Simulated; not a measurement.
# Lattice dynamics of GaN (model cell, started as NiAs type), part 2 of 3

Wanted: phonon frequencies of GaN (model cell, started as NiAs type) and what follows from them.

DFT PBEsol, scalar-relativistic, plane waves, PAW; PAW set soft_1.

So far. Step 5 (A first phonon run): The highest optical mode at Γ without the field comes at 597.8 cm⁻¹, but the log warns of the mesh: “the force constants stand on the 9×9×6 k-mesh, whose period is 11.20 times the interband length at k = (0.0000, 0.0000, 0.0000), direct gap 1.724 eV, under 14: take them and everything formed from them as unconverged”. The relaxed cell has a = 2.969, c = 5.041 Å (conventional setting).

The structure was built from a prototype and need not be the compound's stable phase.

## Step 7: Linear response at the zone centre

The zone centre comes first: it holds the modes that light can see, as far as symmetry allows. The response to a homogeneous field gives the Born charges and the dielectric tensor, and its change with displacement the Raman tensors.

File input.yaml:

```yaml
crystal:
  lattice:
    - [2.9690603486, 0.0, 0.0]
    - [-1.4845301743, 2.5712816873, 0.0]
    - [0.0, 0.0, 5.0411260807]
  atoms:
    - { symbol: Ga, position: [0.0, 0.0, 0.0] }
    - { symbol: Ga, position: [0.0, 0.0, 0.5] }
    - { symbol: "N", position: [0.3333333333, 0.6666666667, 0.25] }
    - { symbol: "N", position: [0.6666666667, 0.3333333333, 0.75] }
kpoints:
  mp_grid: { grid: [12, 12, 8] }
hamiltonian:
  xc: pbesol
  pseudopotentials: { kind: paw, paw: { folder: soft_1 }, xc_functional: pbe }
scf:
  occupations: { method: fixed }
output:
  eigenvalues: true
phonons:
  method: dfpt
  dielectric: true
  rigid_motions: translations
  raman: true
```

Run with:

```
> dft run input.yaml --threads 4 --pin off --max-ram 10240MiB --backend cpu --events-out ev --progress --plain --runs-dir out
```

Numbers of over 12 decimals in the logs are rounded to 6 here.

The log of the run:

```text
[...]
Crystal: 4 atoms, lattice volume = 38.485 Å³
Basis set: ecut = 420 eV, 737 PW (Γ), exchange–correlation on 40×40×72 points (8 copies of the dense FFT grid, shifted against one another)
Bands: 22, of which v1, the nominal top of the filled ones, is band 18 counted from 1 (17 counted from 0)
Symmetry: 24 space group operations
k-points: 320 of 1152 (irreducible under 2 space group operations, time reversal used)
[...]
SCF iter   1: F=—  HF=-8244.196019 eV  |F-HF|=—  |Δ(HF+E_count)|=         —  Δρ=1.06e-1  dr2=2.83e0  ethr=3.10e-3  ⟨swp⟩=4.0  Hψ=24780  notcnv=0  defer=123
[...]
SCF iter   9: F=-8243.435540 eV  HF=-8243.435540 eV  |F-HF|=1.82e-12  |Δ(HF+E_count)|=  2.55e-11  Δρ=5.11e-8  dr2=4.71e-13  ethr=1.00e-12  ⟨swp⟩=4.4  Hψ=34189  notcnv=0
SCF 1 converged in 9 iterations: F = -8243.435540 eV  dr2 = 4.71e-13
[...]
Bands: 19, of which v1, the nominal top of the filled ones, is band 18 counted from 1 (17 counted from 0)
k-points: 168
[...]
Eigensolver: Dense (168 Hₖ)
SCF iter   1: F=—  HF=-8243.433572 eV  |F-HF|=—  |Δ(HF+E_count)|=         —  Δρ=4.40e-4  dr2=2.34e-5  ethr=1.00e-1
[...]
SCF iter   6: F=-8243.433568 eV  HF=-8243.433568 eV  |F-HF|=3.64e-12  |Δ(HF+E_count)|=  2.75e-10  Δρ=3.45e-7  dr2=1.75e-11  ethr=1.55e-11
SCF 1 converged in 6 iterations: F = -8243.433568 eV  dr2 = 1.75e-11
[...]
SCF converged after 9 iterations
Free energy (F): -8243.435540 eV
[...]
Internal energy: -8243.435540 eV  (E = F + TS)
E sigma→0 (E₀):  -8243.435540 eV
Fermi energy:    12.797996 eV
[...]
--- Band table (eV; the first three rows and the last of 320) ---
  k-point 0: bands = [... 14 lower, 12.2336, 12.2336, 12.6852, 12.6852, 14.4091, 17.3067, 21.9797, 23.1224]
  k-point 1: bands = [... 14 lower, 12.2555, 12.2555, 12.6725, 12.6725, 14.8784, 17.3395, 21.9030, 23.1398]
  k-point 2: bands = [... 14 lower, 12.3154, 12.3154, 12.6344, 12.6344, 15.7306, 17.3995, 21.7447, 23.2141]
  k-point 319: bands = [... 14 lower, 8.2367, 8.2367, 11.5725, 11.5725, 17.4425, 17.4425, 19.9526, 19.9526]
[...]
ASR residual: 2.878e-5 → 0.000e0 eV/Å²; symmetrization residual: 8.470e-6 eV/Å²
  ASR residual per site (eV/Å²): 2.88e-5 2.88e-5 5.48e-6 5.48e-6
[...]
ε∞ (high-frequency dielectric tensor):
        8.683512     0.000000     0.000000
       -0.000000     8.683512     0.000000
        0.000000     0.000000     9.371983
[...]
Born effective charges Z* (e; rows j = field, columns β = displacement):
    site 0:
         3.45185    0.00000   -0.00000
         0.00000    3.45185   -0.00000
        -0.00000   -0.00000    3.70848
    site 1:
         3.45185    0.00000    0.00000
         0.00000    3.45185    0.00000
         0.00000    0.00000    3.70848
    site 2:
        -3.45185   -0.00000    0.00000
        -0.00000   -3.45185    0.00000
         0.00000    0.00000   -3.70848
    site 3:
        -3.45185   -0.00000    0.00000
        -0.00000   -3.45185    0.00000
         0.00000    0.00000   -3.70848
  Z* charge neutrality: 5.100e-3 e pre-enforcement
[...]
optical modes at Γ without the LO–TO term, one row a degenerate level:
      ω (cm⁻¹)  modes    IR ((D/Å)²/amu)  static Raman (Å⁴/amu)  depolarisation
        -19.72      2             0.0000                 0.0000               —
        203.12      1            54.4058                 0.0000               —
        308.92      2            94.2730                 0.0000               —
        404.57      2             0.0000                 0.0489           0.750
        418.06      1             0.0000                 0.0000               —
        597.61      1             0.0000                 0.0000               —
  optical modes at Γ + LO–TO along q̂ = [1.0000, 0.0000, 0.0000]:
      ω (cm⁻¹)  modes    IR ((D/Å)²/amu)  static Raman (Å⁴/amu)  depolarisation
        -19.72      2             0.0000                 0.0000               —
        203.12      1            54.4058                 0.0000               —
        308.92      1            47.1365                 0.0000               —
        404.57      2             0.0000                 0.0489           0.750
        418.06      1             0.0000                 0.0000               —
        597.61      1             0.0000                 0.0000               —
        629.50      1            47.1365                 0.0000               —
  optical modes at Γ + LO–TO along q̂ = [0.0000, 1.0000, 0.0000]:
      ω (cm⁻¹)  modes    IR ((D/Å)²/amu)  static Raman (Å⁴/amu)  depolarisation
        -19.72      2             0.0000                 0.0000               —
        203.12      1            54.4058                 0.0000               —
        308.92      1            47.1365                 0.0000               —
        404.57      2             0.0000                 0.0489           0.750
        418.06      1             0.0000                 0.0000               —
        597.61      1             0.0000                 0.0000               —
        629.50      1            47.1365                 0.0000               —
  optical modes at Γ + LO–TO along q̂ = [0.0000, 0.0000, 1.0000]:
      ω (cm⁻¹)  modes    IR ((D/Å)²/amu)  static Raman (Å⁴/amu)  depolarisation
        -19.72      2             0.0000                 0.0000               —
        308.92      2            94.2730                 0.0000               —
        404.57      2             0.0000                 0.0489           0.750
        418.06      1             0.0000                 0.0000               —
        597.61      1             0.0000                 0.0000               —
        602.48      1            54.4058                 0.0000               —
```

Elapsed: 4.1 min, on 4 threads of AMD EPYC 7R13 (Zen 3), shared host; peak memory 2.7 GiB.

This step gave:

```
sum-rule residual before enforcement                    : 2.88e-5 eV/Å²
miss of the charge sum rule                             : 0.005100 e
estimated error of the dielectric tensor                : 0.02662
estimated error of the Born charges                     : 0.01554 e
highest optical mode at the zone centre (no LO-TO term) : 597.6 cm⁻¹
lowest optical zone-centre mode                         : -19.72 cm⁻¹
mean high-frequency dielectric constant                 : 8.913
```

Without the LO-TO term. Patterns of degenerate modes are one choice out of their space. Modes at Γ, with each element's share of the kinetic energy (negative means imaginary):

| mode | frequency (cm⁻¹) | symmetry | Ga % | N % |
| --- | --- | --- | --- | --- |
| 1 | -19.7 | E2u | 100 | 0 |
| 2 | -19.7 | E2u | 100 | 0 |
| 3 | 0.0 | acoustic | 83 | 17 |
| 4 | 0.0 | acoustic | 83 | 17 |
| 5 | 0.0 | acoustic | 83 | 17 |
| 6 | 203.1 | A2u | 17 | 83 |
| 7 | 308.9 | E1u | 17 | 83 |
| 8 | 308.9 | E1u | 17 | 83 |
| 9 | 404.6 | E2g | 0 | 100 |
| 10 | 404.6 | E2g | 0 | 100 |
| 11 | 418.1 | B2u | 100 | 0 |
| 12 | 597.6 | B1g | 0 | 100 |

Displacements in mode 1 (-19.7 cm⁻¹), the largest set to 1:
```
Ga1 -0.48  1.00  0.00
Ga2  0.48 -1.00  0.00
N3   0.00  0.00  0.00
N4   0.00  0.00  0.00
```

Displacements in mode 11 (418.1 cm⁻¹), the largest set to 1:
```
Ga1  0.00  0.00  1.00
Ga2  0.00  0.00 -1.00
N3   0.00  0.00  0.00
N4   0.00  0.00  0.00
```

Optical modes at the zone centre, without and with the macroscopic field of the longitudinal modes; each column is sorted by frequency, so a row need not hold one and the same mode. Modes with and without the field, by row:

| rank among optical modes | no field (cm⁻¹) | q along (1, 0, 0) (cm⁻¹) | q along (0, 0, 1) (cm⁻¹) |
| --- | --- | --- | --- |
| 1 | -19.7 | -19.7 | -19.7 |
| 2 | -19.7 | -19.7 | -19.7 |
| 3 | 203.1 | 203.1 | 308.9 |
| 4 | 308.9 | 308.9 | 308.9 |
| 5 | 308.9 | 404.6 | 404.6 |
| 6 | 404.6 | 404.6 | 404.6 |
| 7 | 404.6 | 418.1 | 418.1 |
| 8 | 418.1 | 597.6 | 597.6 |
| 9 | 597.6 | 629.5 | 602.5 |

Born charge (rows field, columns displacement) (e), principal values of the symmetric part by kind of site:

| atom | atoms with these values | low | middle | high | mean |
| --- | --- | --- | --- | --- | --- |
| Ga1 | 2 | 3.45 | 3.45 | 3.71 | 3.54 |
| N3 | 2 | -3.71 | -3.45 | -3.45 | -3.54 |

In full for Ga1:

```
3.45 0.00 0.00
0.00 3.45 0.00
0.00 0.00 3.71
```

High-frequency dielectric tensor:

```
8.68 0.00 0.00
0.00 8.68 0.00
0.00 0.00 9.37
```

Transverse modes; imaginary modes are left out. Infrared lines, with heights relative to the strongest:

| position (cm⁻¹) | label | relative intensity |
| --- | --- | --- |
| 203 | A2u | 58 |
| 309 | E1u | 100 |
| 405 | E2g | 0.0 |
| 418 | B2u | 0.0 |
| 598 | B1g | 0.0 |

Activity x (w_L - w)^4 (n + 1)/w, 532 nm, 300 K; imaginary modes are left out; the tensors are static ones, while 532 nm light lies above the computed direct gap, where resonance would change the heights; modes without the macroscopic field alone. Raman lines, with heights relative to the strongest:

| position (cm⁻¹) | label | relative intensity |
| --- | --- | --- |
| 203 | A2u | 0.0 |
| 309 | E1u | 0.0 |
| 405 | E2g | 100 |
| 418 | B2u | 0.0 |
| 598 | B1g | 0.0 |

Before it was imposed, the acoustic sum rule was missed by 2.9e-5 eV/Å² and the charge sum rule by 0.0051 e. Small misses are needed for a sound result but don't prove that mesh and cutoff are converged. Against the first mesh the highest mode moved by -0.1 cm⁻¹. The lowest optical mode is imaginary, 19.7i cm⁻¹, so the energy falls along it.

The log warns of the k mesh: “the force constants stand on the 12×12×8 k-mesh, whose period is 12.88 times the interband length at k = (0.0000, 0.0000, 0.0000), direct gap 1.724 eV, under 14: take them and everything formed from them as unconverged”.

## Step 8: Phonons on a q mesh

Stability and thermal properties need the whole zone. Linear response on a 3×3×2 q mesh gives force constants as far as a supercell of that size would, and the tensors from the zone-centre run are typed in so that the long-range dipole term is interpolated apart.

input.yaml, the sections that differ from step 7:

```yaml
phonons:
  method: dfpt
  qmesh: [3, 3, 2]
  temperatures: { t_max: 1000, t_step: 50 }
  qpath:
    path:
      - [[0.0, 0.0, 0.0], [0.5, 0.0, 0.0], [0.33333333, 0.33333333, 0.0], [0.0, 0.0, 0.0], [0.0, 0.0, 0.5], [0.5, 0.0, 0.5], [0.33333333, 0.33333333, 0.5], [0.0, 0.0, 0.5]]
      - [[0.5, 0.0, 0.5], [0.5, 0.0, 0.0]]
      - [[0.33333333, 0.33333333, 0.5], [0.33333333, 0.33333333, 0.0]]
    npoints: 10
  non_analytic_term:
    high_frequency_dielectric_tensor: [[8.6835, 0.0, 0.0], [0.0, 8.6835, 0.0], [0.0, 0.0, 9.372]]
    born_effective_charges:
      - { species: Ga, tensor: [[3.4519, 0.0, 0.0], [0.0, 3.4519, 0.0], [0.0, 0.0, 3.7085]] }
      - { species: Ga, tensor: [[3.4519, 0.0, 0.0], [0.0, 3.4519, 0.0], [0.0, 0.0, 3.7085]] }
      - { species: "N", tensor: [[-3.4519, 0.0, 0.0], [0.0, -3.4519, 0.0], [0.0, 0.0, -3.7085]] }
      - { species: "N", tensor: [[-3.4519, 0.0, 0.0], [0.0, -3.4519, 0.0], [0.0, 0.0, -3.7085]] }
    source: "zone-centre run at this cell"
# crystal, kpoints, hamiltonian, scf, output: as in step 7
```

The log of the run:

```text
Warning: phonons: the dynamical matrix that this run interpolates holds no multipole term above the dipole-dipole one, and a site of this crystal is no centre of inversion, so its interpolated transverse optical and acoustic branches and sound speeds can stay off near Gamma, and the density of states and the thermodynamics with them. What a run solves at a wave vector of phonons.qpoints, Gamma apart, where the deck admits one, is free of this, and under fd what a larger phonons.supercell samples
[...]
Crystal: 4 atoms, lattice volume = 38.485 Å³
Basis set: ecut = 420 eV, 737 PW (Γ), exchange–correlation on 40×40×72 points (8 copies of the dense FFT grid, shifted against one another)
Bands: 22, of which v1, the nominal top of the filled ones, is band 18 counted from 1 (17 counted from 0)
Symmetry: 24 space group operations
k-points: 95 of 1152
[...]
SCF iter   1: F=—  HF=-8244.196012 eV  |F-HF|=—  |Δ(HF+E_count)|=         —  Δρ=1.06e-1  dr2=2.83e0  ethr=3.10e-3  ⟨swp⟩=4.0  Hψ=7361  notcnv=0  defer=44
[...]
SCF iter   9: F=-8243.435540 eV  HF=-8243.435540 eV  |F-HF|=3.64e-12  |Δ(HF+E_count)|=  2.91e-11  Δρ=5.48e-8  dr2=4.88e-13  ethr=1.00e-12  ⟨swp⟩=5.4  Hψ=9777  notcnv=0
SCF 1 converged in 9 iterations: F = -8243.435540 eV  dr2 = 4.88e-13
[...]
DFPT response loops at q = (0, 0, 0) (fractional): preconditioner auto → Resta (q_TF=auto, 2.698 Å⁻¹)  ε∞=7.0 (no band partly filled); β = 1.00, the filter's whole step (`scf.mixing.beta` (0.50) is not read by the response loops at its default; to damp them type it under 1.00, their step now; it binds the ground state too); Broyden in place of MSR1
[...]
SCF converged after 9 iterations
Free energy (F): -8243.435540 eV
[...]
Internal energy: -8243.435540 eV  (E = F + TS)
E sigma→0 (E₀):  -8243.435540 eV
Fermi energy:    12.797996 eV
[...]
--- Band table (eV; the first three rows and the last of 95) ---
  k-point 0: bands = [... 14 lower, 12.2336, 12.2336, 12.6852, 12.6852, 14.4091, 17.3067, 21.9797, 23.1224]
  k-point 1: bands = [... 14 lower, 12.2555, 12.2555, 12.6725, 12.6725, 14.8784, 17.3395, 21.9030, 23.1398]
  k-point 2: bands = [... 14 lower, 12.3154, 12.3154, 12.6344, 12.6344, 15.7306, 17.3995, 21.7447, 23.2141]
  k-point 94: bands = [... 14 lower, 7.0539, 7.0539, 12.0211, 12.0211, 18.0832, 18.0832, 18.3613, 18.3613]
--- Phonons (Γ-DFPT): 4 representative perturbations + reference (Σ response iterations 13) ---
  ASR residual: 2.972e-5 → 0.000e0 eV/Å²; symmetrization residual: 4.045e-7 eV/Å²
  ASR residual per site (eV/Å²): 2.97e-5 2.97e-5 7.97e-6 7.97e-6
[...]
--- Phonons (arbitrary-q DFPT): 6 irreducible q on the 3×3×2 mesh ---
  q = [0.0000, 0.0000, 0.0000] (star 1, of the zone-centre solve; hermiticity 3.47e-8, symmetrization 1.76e-12): -19.72 -19.72 -0.00 -0.00 0.00 203.12 308.92 308.92 404.57 404.57 418.06 597.61
  q = [0.0000, 0.0000, -0.5000] (star 1, 4 solved perturbations in 761 linear systems a pass and spin channel, the states on 320 of 1152 k-point pairs; hermiticity 1.45e-8, symmetrization 2.64e-12): 10.73 10.73 10.73 10.73 284.58 284.58 358.97 358.97 358.97 358.97 608.36 608.36
[...]
sum rule: each row above includes the acoustic sum rule's correction from the zone centre's row sums; it moved no ω² by more than (0.39 cm⁻¹)²
  mesh force constants: q→R imaginary residual 1.09e-16; ASR residual 2.972e-5 → 0.000e0 eV/Å²; symmetrization residual 1.421e-14 eV/Å²
  interpolated dispersion: 94 rows × 12 modes
  density of states and harmonic sums: on the 24×24×12 q-mesh, interpolated from the force constants of a 3×3×2 supercell (with the dipole–dipole term of supplied tensors)
  largest difference from the sums on the solved wave vectors: F 7.01e-3 eV, S 2.95e-5 and C_V 2.20e-5 eV/K
  zero-point energy: 0.238020 eV/cell   skipped modes (ω ≤ 0): 26, of them read as no rigid motion or as one in doubt: 23 (1.910e-2 modes/cell left out, lowest -19.72 cm⁻¹)   left out of the sums: 1.63e-3 of the cell's modes: C_V's classical limit lies that fraction below 3 k_B per atom; for a crystal, a wire or a layer, F and S can be off by more, and a phonons.interpolated_qmesh denser along its periods is the remedy for the sampling
```

Run time: 3 min. Hardware: 4 threads; peak memory 1.8 GiB; 11 min of CPU time.

Numbers from this step:

| Property | Result |
| --- | --- |
| sum-rule residual before enforcement | 2.97e-5 eV/Å² |
| lowest frequency on the path | -19.72 cm⁻¹ |
| highest frequency on the path or at a solved wavevector | 629.5 cm⁻¹ |
| lowest mode on the q mesh (acoustic modes at Γ apart) | -19.72 cm⁻¹ |

Frequencies (cm⁻¹) solved at each irreducible wavevector; negative means imaginary. Frequencies by wavevector, by row:

| q in reciprocal lattice units | star | mode 1 | mode 2 | mode 3 | mode 4 | mode 10 | mode 11 | mode 12 |
| --- | --- | --- | --- | --- | --- | --- | --- | --- |
| 0 0 0 | 1 | -19.7 | -19.7 | 0 | 0 | 404.6 | 418.1 | 597.6 |
| 0 0 -0.5 | 1 | 10.7 | 10.7 | 10.7 | 10.7 | 359 | 608.4 | 608.4 |
| 0 0.3333 0 | 6 | 48.7 | 103.2 | 123.2 | 174.5 | 518.3 | 554.5 | 619.6 |
| 0 0.3333 -0.5 | 6 | 115.3 | 115.3 | 210.7 | 210.7 | 415.3 | 596.5 | 596.5 |
| 0.3333 0.3333 0 | 2 | 57.7 | 174.6 | 174.6 | 240.9 | 567.4 | 571.7 | 571.7 |
| 0.3333 0.3333 -0.5 | 2 | 186.7 | 186.7 | 220.3 | 220.3 | 529.7 | 584.1 | 584.1 |

Interpolated from a 3×3×2 q mesh, rough between the solved points, with the LO-TO term (at Γ the limit along the path; where Γ stands inside the path, tables give the limit on arrival). Phonon branches along the path, in cm⁻¹:

| point | branch 1 | branch 2 | branch 3 | branch 4 | branch 9 | branch 10 | branch 11 | branch 12 |
| --- | --- | --- | --- | --- | --- | --- | --- | --- |
| Γ | -20 | -20 | 0 | 0 | 405 | 418 | 598 | 630 |
| halfway | 30 | 83 | 109 | 143 | 439 | 509 | 554 | 622 |
| M | 55 | 121 | 128 | 202 | 451 | 491 | 601 | 615 |
| halfway | 56 | 139 | 172 | 196 | 432 | 519 | 586 | 605 |
| K | 58 | 175 | 175 | 241 | 455 | 567 | 572 | 572 |
| halfway | 40 | 96 | 134 | 156 | 444 | 530 | 539 | 616 |
| Γ | -20 | -20 | 0 | 0 | 405 | 418 | 598 | 630 |
| halfway | -15 | -15 | 12 | 12 | 392 | 392 | 604 | 605 |
| A | 11 | 11 | 11 | 11 | 359 | 359 | 608 | 608 |
| halfway | 94 | 94 | 179 | 179 | 395 | 395 | 589 | 589 |
| L | 134 | 134 | 216 | 216 | 438 | 438 | 611 | 611 |
| halfway | 160 | 160 | 217 | 217 | 484 | 484 | 601 | 601 |
| H | 187 | 187 | 220 | 220 | 530 | 530 | 584 | 584 |
| halfway | 115 | 115 | 192 | 192 | 422 | 422 | 588 | 588 |
| A | 11 | 11 | 11 | 11 | 359 | 359 | 608 | 608 |
| jump to L | 134 | 134 | 216 | 216 | 438 | 438 | 611 | 611 |
| halfway | 126 | 131 | 132 | 218 | 408 | 478 | 602 | 618 |
| M | 55 | 121 | 128 | 202 | 451 | 491 | 601 | 615 |
| jump to H | 187 | 187 | 220 | 220 | 530 | 530 | 584 | 584 |
| halfway | 129 | 181 | 181 | 241 | 481 | 560 | 580 | 580 |
| K | 58 | 175 | 175 | 241 | 455 | 567 | 572 | 572 |

The phonon density of states has structure finer than the step of the table below, so its rows give means over 20 cm⁻¹, whole bins alone (the curve runs from -22.5 to 632 cm⁻¹). Peaks (cm⁻¹: height): 132.5: 0.0447, 272.5: 0.0367, 322.5: 0.0285, 382.5: 0.0210, 442.5: 0.0209, 597.5: 0.0485.

Tetrahedra on a 24×24×12 mesh, mean over bins of 5 cm-1. Interpolated from a 3×3×2 q mesh, rough between the solved points. The phonon density of states by wavenumber; means over each step:

| wavenumber (cm⁻¹) | phonon density of states (1/cm⁻¹/cell) |
| --- | --- |
| 0 | 8.7e-4 |
| 20 | 0.00247 |
| 40 | 0.00610 |
| 60 | 0.0140 |
| 80 | 0.0148 |
| 100 | 0.0207 |
| 120 | 0.0302 |
| 140 | 0.0333 |
| 160 | 0.0250 |
| 180 | 0.0242 |
| 200 | 0.0245 |
| 220 | 0.0214 |
| 240 | 0.0200 |
| 260 | 0.0283 |
| 280 | 0.0297 |
| 300 | 0.0196 |
| 320 | 0.0272 |
| 340 | 0.0127 |
| 360 | 0.0178 |
| 380 | 0.0202 |
| 400 | 0.0165 |
| 420 | 0.0182 |
| 440 | 0.0200 |
| 460 | 0.0173 |
| 480 | 0.0146 |
| 500 | 0.0113 |
| 520 | 0.00603 |
| 540 | 0.00332 |
| 560 | 0.00716 |
| 580 | 0.0280 |
| 600 | 0.0447 |
| 620 | 0.0197 |

[end of part 2 of 3]

[Logs are printed without paths, hosts, clocks, repeated set-up lines and the standing remarks that a program may print on its own settings, such as how far it seeks lower states.]

[Hosts, paths, dates, database ids (printed as entryN), source tags and the programs' standing remarks are cut or masked in the printed files.]
